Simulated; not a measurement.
```xyz
6
Lattice="0.000 3.511 3.511 3.511 0.000 3.511 3.511 3.511 0.000" Properties=species:S:1:pos:R:3 pbc="T T T" subject="LiCu4Bi, from a guessed structure to a relaxed one" method="DFT, PBEsol, plane-wave PAW, files of the set soft_1, scalar-relativistic, ferromagnetic start, cell and ions relaxed at zero pressure; PAW set soft_1" program="unnamed code" settings="cutoff 420 eV, 6×6×6 k-mesh, Fermi-Dirac occupations, smearing width 0.05 eV, collinear spin, PAW set soft 1, starting moments 0 0.6 0.6 0.6 0.6 0 μB" cost="1 run, 24 s in all on 4 threads of Arm Neoverse V2, shared host (the runs of this entry)" notes="The program’s warnings: seeded moment not kept. Spin-orbit coupling is left out, which can matter for elements this heavy." space_group_relaxed="F-43m" conventional_cell="a = 7.022, b = 7.022, c = 7.022 Å; α = 90.0°, β = 90.0°, γ = 90.0°" volume_per_atom="14.42 Å³ (guess 16.07)" total_moment="0.00 μB in the cell of 6 atoms"
Bi    0.000    0.000    0.000
Cu    2.641    2.641    4.381
Cu    2.641    4.381    2.641
Cu    4.381    4.381    4.381
Cu    4.381    2.641    2.641
Li    1.755    1.755    1.755
```

[Logs are printed without paths, hosts, clocks, repeated set-up lines and the standing remarks that a program may print on its own settings, such as how far it seeks lower states.]

[Hosts, paths, dates, database ids (printed as entryN), source tags and the programs' standing remarks are cut or masked in the printed files.]
